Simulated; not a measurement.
## Ti(0001) with 2 thermally displaced layers, 2x2: scattering by thermal displacements

Wanted: the phonon-limited resistivity of Ti at 80 K by the Landauer route.

Calculated with an electronic-structure code; plane-wave DFT, PBE, PAW files; ballistic transport by layer matching (Landauer), zero bias; PAW set soft_1.

**1. Set-up**

The cell holds 48 atoms: 48 Ti. Its edges and angles: a = 5.900 Å, b = 5.900 Å, c = 28.116 Å, α = 90.0°, β = 90.0°, γ = 120.0°. It derives from Ti. Regions: lead, 40 atoms (40 Ti); scattering region, 8 atoms (8 Ti). The structure is stacked along c, and the current runs across the ab planes.

**2. With 2 displaced layers**

Each atom of 2 layers is moved at random, by amounts drawn from a normal law 0.0473 Å wide in each direction from the Debye model (420 K) at 80 K. The layers about the cell's end stay perfect and serve as the lead. Disorder leaves little or no symmetry, which makes such runs dear. Energies from -0.05 to 0.05 eV in steps of 0.05 eV are too few for the program's thermal sum, so it prints no conductance; for a metal the transmission near the Fermi level serves, at a fraction of the cost.

Contents of input.yaml:

```yaml
crystal:
  lattice:
    - [5.9, 0.0, 0.0]
    - [-2.95, 5.1095498823, 0.0]
    - [0.0, 0.0, 28.116]
  atoms:
    - { symbol: Ti, position: [0.1666666667, 0.3333333333, 0.0416666667] }
    - { symbol: Ti, position: [0.1666666667, 0.8333333333, 0.0416666667] }
    - { symbol: Ti, position: [0.6666666667, 0.3333333333, 0.0416666667] }
    - { symbol: Ti, position: [0.6666666667, 0.8333333333, 0.0416666667] }
    - { symbol: Ti, position: [0.3333333333, 0.1666666667, 0.125] }
    - { symbol: Ti, position: [0.3333333333, 0.6666666667, 0.125] }
    - { symbol: Ti, position: [0.8333333333, 0.1666666667, 0.125] }
    - { symbol: Ti, position: [0.8333333333, 0.6666666667, 0.125] }
    - { symbol: Ti, position: [0.1666666667, 0.3333333333, 0.2083333333] }
    - { symbol: Ti, position: [0.1666666667, 0.8333333333, 0.2083333333] }
    - { symbol: Ti, position: [0.6666666667, 0.3333333333, 0.2083333333] }
    - { symbol: Ti, position: [0.6666666667, 0.8333333333, 0.2083333333] }
    - { symbol: Ti, position: [0.3333333333, 0.1666666667, 0.2916666667] }
    - { symbol: Ti, position: [0.3333333333, 0.6666666667, 0.2916666667] }
    - { symbol: Ti, position: [0.8333333333, 0.1666666667, 0.2916666667] }
    - { symbol: Ti, position: [0.8333333333, 0.6666666667, 0.2916666667] }
    - { symbol: Ti, position: [0.1666666667, 0.3333333333, 0.375] }
    - { symbol: Ti, position: [0.1666666667, 0.8333333333, 0.375] }
    - { symbol: Ti, position: [0.6666666667, 0.3333333333, 0.375] }
    - { symbol: Ti, position: [0.6666666667, 0.8333333333, 0.375] }
    - { symbol: Ti, position: [0.3337294688, 0.1654449157, 0.4594096986] }
    - { symbol: Ti, position: [0.331696483, 0.6617126131, 0.45894107] }
    - { symbol: Ti, position: [0.8481569241, 0.1754255954, 0.4571505579] }
    - { symbol: Ti, position: [0.8203160665, 0.6609024112, 0.4584027904] }
    - { symbol: Ti, position: [0.1470330696, 0.3313098732, 0.5395726507] }
    - { symbol: Ti, position: [0.1582849717, 0.8282998401, 0.5411350576] }
    - { symbol: Ti, position: [0.6747842989, 0.3429748536, 0.5414506371] }
    - { symbol: Ti, position: [0.6745351075, 0.8271813855, 0.5422574534] }
    - { symbol: Ti, position: [0.3333333333, 0.1666666667, 0.625] }
    - { symbol: Ti, position: [0.3333333333, 0.6666666667, 0.625] }
    - { symbol: Ti, position: [0.8333333333, 0.1666666667, 0.625] }
    - { symbol: Ti, position: [0.8333333333, 0.6666666667, 0.625] }
    - { symbol: Ti, position: [0.1666666667, 0.3333333333, 0.7083333333] }
    - { symbol: Ti, position: [0.1666666667, 0.8333333333, 0.7083333333] }
    - { symbol: Ti, position: [0.6666666667, 0.3333333333, 0.7083333333] }
    - { symbol: Ti, position: [0.6666666667, 0.8333333333, 0.7083333333] }
    - { symbol: Ti, position: [0.3333333333, 0.1666666667, 0.7916666667] }
    - { symbol: Ti, position: [0.3333333333, 0.6666666667, 0.7916666667] }
    - { symbol: Ti, position: [0.8333333333, 0.1666666667, 0.7916666667] }
    - { symbol: Ti, position: [0.8333333333, 0.6666666667, 0.7916666667] }
    - { symbol: Ti, position: [0.1666666667, 0.3333333333, 0.875] }
    - { symbol: Ti, position: [0.1666666667, 0.8333333333, 0.875] }
    - { symbol: Ti, position: [0.6666666667, 0.3333333333, 0.875] }
    - { symbol: Ti, position: [0.6666666667, 0.8333333333, 0.875] }
    - { symbol: Ti, position: [0.3333333333, 0.1666666667, 0.9583333333] }
    - { symbol: Ti, position: [0.3333333333, 0.6666666667, 0.9583333333] }
    - { symbol: Ti, position: [0.8333333333, 0.1666666667, 0.9583333333] }
    - { symbol: Ti, position: [0.8333333333, 0.6666666667, 0.9583333333] }
kpoints:
  mp_grid: { grid: [4, 4, 1] }
hamiltonian:
  xc: pbe
  pseudopotentials: { kind: paw, paw: { folder: soft_1 } }
scf:
  occupations: { method: fermi_dirac, width: 0.1 }
output:
  transmission: { leads: [[0, 8]], kmesh: [8, 8], e_range: [-0.05, 0.05], de: 0.05 }
  write_potential: true
  write_density: true
  volumetric_format: npy
  elf: true
```

Started as:

```console
$ dft run input.yaml --threads 4 --pin off --max-ram 15360MiB --backend cpu --events-out ev --progress --plain --runs-dir out
```

Numbers of over 12 decimals in the logs are rounded to 6 here.

What it wrote:

```text
Engine: dft, aarch64-unknown-linux-gnu
Pseudopotentials: kind: paw
Pseudopotential: Ti, paw, valence charge 12, recommended cutoff 420 eV (normal), soft_1/Ti.paw
Functional definition: PBE
  parameter kappa = 0.804
  parameter beta = 0.066725
  exchange = pbe_x(kappa = kappa, mu = beta*pi^2/3)
  correlation = pbe_c(beta = beta)
Crystal: 48 atoms, lattice volume = 847.595 Å³
Basis set: ecut = 420 eV, 16425 PW (Γ)
Bands: 346, of which v1, the nominal top of the filled ones, is band 288 counted from 1 (287 counted from 0)
Symmetry: 1 space group operations
Space group: P1 (ITA 1), of the structure as read, at distance tolerance 9.5e-5 Å
k-points: 10 of 16 (time reversal used)
Non-local potential: Ti, projectors of the file, l = 0: 3, l = 1: 2, l = 2: 3, l = 3: 1
PAW form: soft (Blöchl's): semilocal exchange-correlation on the pseudo side does not see the compensation charge
PAW one-centre angular grid: Ti, 590 points (default); XC on 64 Gauss nodes
Initial density: superposition of atomic densities (chi_scale 0.1, normalization cell)
Initial wavefunctions: pseudopotential atomic-orbital guess
Functional: x = pbe(κ = 0.804, μ = 0.219515), c = pbe(β = 0.066725)
SCF iter   1: F=—  HF=-119994.317436 eV  |F-HF|=—  |Δ(HF+E_count)|=         —  Δρ=5.84e-2  dr2=3.12e1  ethr=3.10e-3  ⟨swp⟩=7.6  Hψ=12534  notcnv=0
preconditioner: auto → Kerker (q_TF=auto, 2.558 Å⁻¹)  [metal: Δε(μ)=0.079 eV  Ē_g=2.562 eV  σ=0.100 eV  W_gap=0.20  n_scr=268 (ndim 8)  ℏωp=17.7 eV  f_vac=0.000  D(μ)=42.17/eV (n_scr^D=380)]
SCF iter   2: F=—  HF=-119986.577071 eV  |F-HF|=—  |Δ(HF+E_count)|=    7.74e0  Δρ=2.60e-2  dr2=6.60e0  ethr=3.10e-3  ⟨swp⟩=2.1  Hψ=5397  notcnv=0
SCF iter   3: F=—  HF=-119984.790232 eV  |F-HF|=—  |Δ(HF+E_count)|=    1.79e0  Δρ=5.70e-3  dr2=2.23e-1  ethr=1.15e-3  ⟨swp⟩=2.4  Hψ=5301  notcnv=0
SCF iter   4: F=—  HF=-119984.789974 eV  |F-HF|=—  |Δ(HF+E_count)|=   2.57e-4  Δρ=9.67e-4  dr2=7.04e-3  ethr=3.87e-5  ⟨swp⟩=2.6  Hψ=4858  notcnv=0
SCF iter   5: F=—  HF=-119984.790102 eV  |F-HF|=—  |Δ(HF+E_count)|=   1.28e-4  Δρ=2.25e-4  dr2=6.04e-4  ethr=1.22e-6  ⟨swp⟩=2.0  Hψ=4653  notcnv=0
SCF iter   6: F=—  HF=-119984.790118 eV  |F-HF|=—  |Δ(HF+E_count)|=   1.55e-5  Δρ=5.76e-5  dr2=2.86e-5  ethr=1.05e-7  ⟨swp⟩=2.0  Hψ=4170  notcnv=0
SCF iter   7: F=—  HF=-119984.791375 eV  |F-HF|=—  |Δ(HF+E_count)|=   1.26e-3  Δρ=1.41e-5  dr2=2.13e-6  ethr=4.96e-9  ⟨swp⟩=2.0  Hψ=4540  notcnv=0
SCF iter   8: F=—  HF=-119984.791375 eV  |F-HF|=—  |Δ(HF+E_count)|=   1.73e-7  Δρ=4.67e-6  dr2=2.54e-7  ethr=3.69e-10  ⟨swp⟩=2.0  Hψ=4590  notcnv=0
SCF iter   9: F=-119984.791374 eV  HF=-119984.791374 eV  |F-HF|=7.06e-9  |Δ(HF+E_count)|=   1.93e-8  Δρ=9.57e-7  dr2=1.04e-8  ethr=1.74e-11  ⟨swp⟩=6.8  Hψ=7954  notcnv=0
SCF 1 converged in 9 iterations: F = -119984.791374 eV  dr2 = 1.04e-8
  greatest PAW one-centre occupation: 0.999 electrons in one spin orbital (limit 2), on the Ti atom at site 28 (counted from 0), in its partial waves of l = 0
transmission: 123 of 1190 steps passed
transmission: 246 of 1190 steps passed
[...]
transmission: 1190 of 1190 steps passed
SCF converged after 9 iterations
Free energy (F): -119984.791374 eV
Harris-Foulkes:  -119984.791374 eV  (|F-HF|=7.06e-9)
Internal energy: -119982.955291 eV  (E = F + TS)
E sigma→0 (E₀):  -119983.873333 eV
Entropy (-TS):   -1.836083 eV (-38.252 meV/atom)
Fermi energy:    13.010081 eV
--- Per-component energies (eV) ---
  E_band       = -7763.490644
  E_kinetic    = 13471.885506
  E_local      = -42354.800233  (includes V_loc(G=0)·N_el)
  E_nonlocal   = 2898.042689
  E_hartree    = 16765.566513
  E_xc         = -5568.459921
  E_vxc        = -6971.973596  (∫ρ·V_xc dr)
  E_paw        = -50018.686068  (= ΣΔE_a)
  E_vpaw       = -8337.764319  (= ΣTr[D̂ρ^β])
  E_aug_tail   = -0.003899  (compensation charges beyond the density's cutoff)
  E_ewald      = -55176.499879
  E_smearing   = -1.836083  (= −TS)
  E_closure    = 0.000000  (closes the sum)
  Σ components = -119984.791374   (vs F -119984.791374, Δ=0.00e0)
--- Band table (eV; the first three rows and the last of 10) ---
  k-point 0: bands = [... 284 lower, 13.5301, 13.5314, 13.5375, 13.6154, 13.6309, 13.6368, 13.6395, 13.6453, ... 54 higher]
  k-point 1: bands = [... 284 lower, 13.2582, 13.2638, 13.2732, 13.2755, 13.2883, 13.2892, 13.3207, 13.3291, ... 54 higher]
  k-point 2: bands = [... 284 lower, 12.7896, 12.7932, 12.8233, 12.8311, 12.8974, 12.9104, 12.9240, 12.9262, ... 54 higher]
  k-point 9: bands = [... 284 lower, 12.7884, 12.8001, 12.8159, 12.8248, 12.9062, 12.9143, 12.9233, 12.9274, ... 54 higher]
--- Transmission ---
  basis      : 253 plane waves across, 35 finite elements along
  points     : 34, standing for a mesh of 8 x 8
  energies   : 3 from -0.050000 to 0.050000 eV about the Fermi level, 0.050000 eV apart; the leads are filled to 0.000000 eV, and channels, transmission and decay are at 0.000000 eV
  crystal 0  : Ti8, at the sites [0, 8], period 4.6860 Å, over 23.43 Å; its Hamiltonian steps by up to 2.6 meV
    offset         : up to 0.0000 Å between an atom of the period and one for which it stands
    channels       : 2.656250e0 a spin
    conductance    : none, the energies end too early or step too widely for 300 K: set another output.transmission.e_range or a lower de, or, where they end at an eighth of basis.ecutwfc, a higher one
  junction   : crystal 0 to crystal 0, 0.70 to 24.13 Å
    transmission   : 2.554567e0 a spin
    conductance    : none, the energies end too early or step too widely for 300 K: set another output.transmission.e_range or a lower de, or, where they end at an eighth of basis.ecutwfc, a higher one
```

It took 7.6 min on 4 threads of Arm Neoverse V2, shared host; peak memory 5.8 GiB; 26 min of CPU time.

In the SCF lines HF is the Harris–Foulkes energy and dr2 the Hartree energy of the density residual, in eV; the loop may stop once dr2 is under the threshold and the program's other checks hold. Hψ counts applications of the Hamiltonian.

This step gave:

```
free energy                                    : -119984.7914 eV
energy at zero smearing                        : -119983.8733 eV
Fermi energy                                   : 13.01 eV
cell area                                      : 30.15 Å²
transmission per spin nearest the Fermi level  : 2.555
open channels per spin nearest the Fermi level : 2.656
step of the lead's potential                   : 2.6 meV
```

Per spin. The transmission, zone mean by energy, zero at the Fermi level:

| energy (eV) | transmission, zone mean |
| --- | --- |
| -0.0500 | 2.18 |
| 0.0000 | 2.55 |
| 0.0500 | 2.92 |

Per spin. Table of open channels, zone mean, lead by energy, zero at the Fermi level:

| energy (eV) | open channels, zone mean, lead |
| --- | --- |
| -0.0500 | 2.25 |
| 0.0000 | 2.66 |
| 0.0500 | 3.22 |

Transmission over k1 and k2. At 0.0000 eV from the Fermi level.

Values, 8 rows by 8 columns:
```
1.98 5.48 2.96 2.96 5.35 1.97 1.94 1.95
1.97 2.97 1.98 1.98 1.98 2.97 1.98 1.91
1.93 2.97 1.98 1.95 1.95 1.98 2.98 1.94
3.70 5.55 1.98 1.94 1.58 1.94 1.98 5.55
1.93 1.94 2.98 1.98 1.95 1.95 1.98 2.97
1.97 1.91 1.98 2.97 1.98 1.98 1.98 2.97
1.98 1.95 1.94 1.97 5.35 2.96 2.96 5.48
3.81 1.98 1.96 1.96 3.67 1.96 1.96 1.98
```
Columns: k1 (b1) from -0.5 to 0.375; rows upwards: k2 (b2) from -0.5 to 0.375.

Open channels over k1 and k2. At 0.0000 eV from the Fermi level.

Ten even steps from '_' (2.00) to '@' (6.00):
```
__@@::::@@______
__::______::____
__::________::__
++@@__________@@
____::________::
______::______::
________@@::::@@
++______++______
```
Columns: k1 (b1) from -0.5 to 0.375; rows upwards: k2 (b2) from -0.5 to 0.375.

Electrostatic potential energy in the ca plane at fractional y = 0.165, with atoms of Ti within 0.2 Å of it. With pseudopotentials it is smooth inside the atoms' cores, unlike the true potential.

Ten even steps from '0' (-29 eV) to '9' (15 eV), each cell a mean:
```
89996324799988998521379988899863247999889986
99983000489999997200048999999720015899999972
99972000389999997100048999999610004899999961
99984001489999998300269999999730015899999972
89997435799888999754689998899964358998889986
68999888999766899988999986789998889997668999
57999999999755799999999976689999999986558999
68999878999766899987899987789998789997678999
89996324799988999632379999999863247999889986
99983000489999998300048999999720015899999972
99972000389999997200038999999610004899999961
99984001489999998300148999999730015899999972
89997435799888999743579998999964358998889986
68999888999766899988899976789998889997668999
57999999999755799999999864589999999986558999
68999878999766899877899875689998789997678999
```
Columns run along c (16.0 Å, from fractional 0.22 to 0.78 of the cell; values clipped at the 3rd and 97th percentile), rows up along a (5.9 Å). Atoms in or near the plane, at fractional coordinates: Ti at (0.29, 0.33), Ti at (0.29, 0.83), Ti at (0.46, 0.33), Ti at (0.46, 0.85), Ti at (0.62, 0.33), Ti at (0.62, 0.83).

ELF in the ca plane at fractional y = 0.165, with atoms of Ti within 0.2 Å of it. It is the smooth field of the valence electrons, not physical close to the nuclei.

Ten even steps from '0' (0.11) to '9' (0.73), each cell a mean:
```
12311574013211230278402210123115730232113301
77515999416777741799932665674169993267777417
99517989616999951898942799994289894279998428
66514998315656640599712666674159982266566416
12310453023111231034103311123114520221112311
10132001231011024210134100002320013310100232
20155223540022015422354001102542235400310254
00231000231010023100023100002310002310100231
12311574013211231157401321123015730232113301
77515999416777751599941677773169993267777417
99517989617999951798961699983289894279998428
66414998315655650499831576663159982266566416
12310453023111231035302321123114520231112311
10132001231011024210133101003310013310100232
20155223540022015421354013102542235400210254
00231000231010023100023002102310002310100231
```
Columns run along c (16.0 Å, from fractional 0.22 to 0.78 of the cell), rows up along a (5.9 Å). Atoms in or near the plane, at fractional coordinates: Ti at (0.29, 0.33), Ti at (0.29, 0.83), Ti at (0.46, 0.33), Ti at (0.46, 0.85), Ti at (0.62, 0.33), Ti at (0.62, 0.83).

Valence density in the ca plane at fractional y = 0.165, with atoms of Ti within 0.2 Å of it. It is the smooth field of the valence electrons, not physical close to the nuclei.

Values in units of 1e0 e/Å³, 9 rows by 16 columns, each cell a mean:
```
0.2 0.8 3.3 0.3 0.2 0.2 2.6 2.5 0.2 0.3 0.3 3.2 1.0 0.2 0.2 0.6
0.2 1.9 7.9 0.4 0.2 0.2 4.8 4.7 0.2 0.2 0.4 7.5 2.3 0.2 0.2 1.3
0.2 0.5 1.6 0.2 0.3 0.2 0.8 0.8 0.2 0.2 0.2 1.6 0.5 0.2 0.2 0.4
0.4 0.2 0.2 0.2 0.5 0.2 0.2 0.2 0.2 0.4 0.2 0.2 0.2 0.3 0.4 0.2
0.3 0.3 0.9 0.2 0.3 0.2 0.5 0.7 0.2 0.3 0.2 0.8 0.3 0.2 0.3 0.3
0.2 1.7 7.0 0.4 0.2 0.2 3.9 5.0 0.2 0.2 0.3 6.7 2.0 0.2 0.2 1.1
0.2 1.2 4.9 0.3 0.2 0.2 2.7 3.4 0.2 0.2 0.3 4.7 1.4 0.2 0.2 0.8
0.3 0.2 0.4 0.2 0.4 0.2 0.3 0.3 0.2 0.3 0.2 0.4 0.2 0.3 0.3 0.2
0.3 0.2 0.2 0.2 0.4 0.2 0.2 0.2 0.3 0.5 0.2 0.2 0.2 0.3 0.4 0.2
```
Columns run along c (16.0 Å, from fractional 0.22 to 0.78 of the cell), rows up along a (5.9 Å). Atoms in or near the plane, at fractional coordinates: Ti at (0.29, 0.33), Ti at (0.29, 0.83), Ti at (0.46, 0.33), Ti at (0.46, 0.85), Ti at (0.62, 0.33), Ti at (0.62, 0.83).

Over the solved energies the transmission per spin lies between 2.18 and 2.92, out of 2.71 channels of the lead on average (up to 3.22).

(Continued in part 2 of 2.)

[Logs are printed without paths, hosts, clocks, repeated set-up lines and the standing remarks that a program may print on its own settings, such as how far it seeks lower states.]

[Hosts, paths, dates, database ids (printed as entryN), source tags and the programs' standing remarks are cut or masked in the printed files.]
